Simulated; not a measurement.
Entries from a set of simulations; values are calculated unless marked as measured.

```
! title: Re(0001) / 6.0 Å vacuum / Au(111) under bias
! method: plane-wave DFT, PBE, PAW files; density and current solved under bias between two reservoirs (Landauer), atoms on ideal sites; PAW set soft_1 (and 1 further level or step)
! program: unnamed code
! settings of one run: cutoff 420 eV, 8×8×1 k-mesh, Fermi-Dirac occupations, smearing width 0.1 eV, left face Re(0001), right face Au(111), gap 6 A, plane to plane, PAW set soft 1
! cost: 2 runs, 19 min in all on 4 threads of Arm Neoverse V2, shared host (the runs of this entry)
! notes: The program’s warnings: xc potential rough in thin density. Spin-orbit coupling is left out, which matters for Au and Re.
! conductance at 0 V: 3.9e12 S/m²
! current density at -1 V: -5.87e12 A/m²
! current density at -0.5 V: -2.94e12 A/m²
! current density at 0.5 V: 3.44e12 A/m²
! current density at 1 V: 6.18e12 A/m²
! voltage drop at 1 V: 0.982 V
CELL_PARAMETERS angstrom
2.76080 0.00000 0.00000
-1.38040 2.39092 0.00000
0.00000 0.00000 65.41184
ATOMIC_POSITIONS crystal
Re 0.33333 0.66667 0.10701
Re 0.66667 0.33333 0.14109
Re 0.33333 0.66667 0.17517
Re 0.66667 0.33333 0.20925
Re 0.33333 0.66667 0.24333
Re 0.66667 0.33333 0.27740
Re 0.33333 0.66667 0.31148
Re 0.66667 0.33333 0.34556
Re 0.33333 0.66667 0.37964
Re 0.66667 0.33333 0.41372
Re 0.33333 0.66667 0.44779
Au 0.00000 0.00000 0.53952
Au 0.33333 0.66667 0.57879
Au 0.66667 0.33333 0.61807
Au 0.00000 0.00000 0.65734
Au 0.33333 0.66667 0.69662
Au 0.66667 0.33333 0.73589
Au 0.00000 0.00000 0.77516
Au 0.33333 0.66667 0.81444
Au 0.66667 0.33333 0.85371
Au 0.00000 0.00000 0.89299
```

[Logs are printed without paths, hosts, clocks, repeated set-up lines and the standing remarks that a program may print on its own settings, such as how far it seeks lower states.]

[Hosts, paths, dates, database ids (printed as entryN), source tags and the programs' standing remarks are cut or masked in the printed files.]
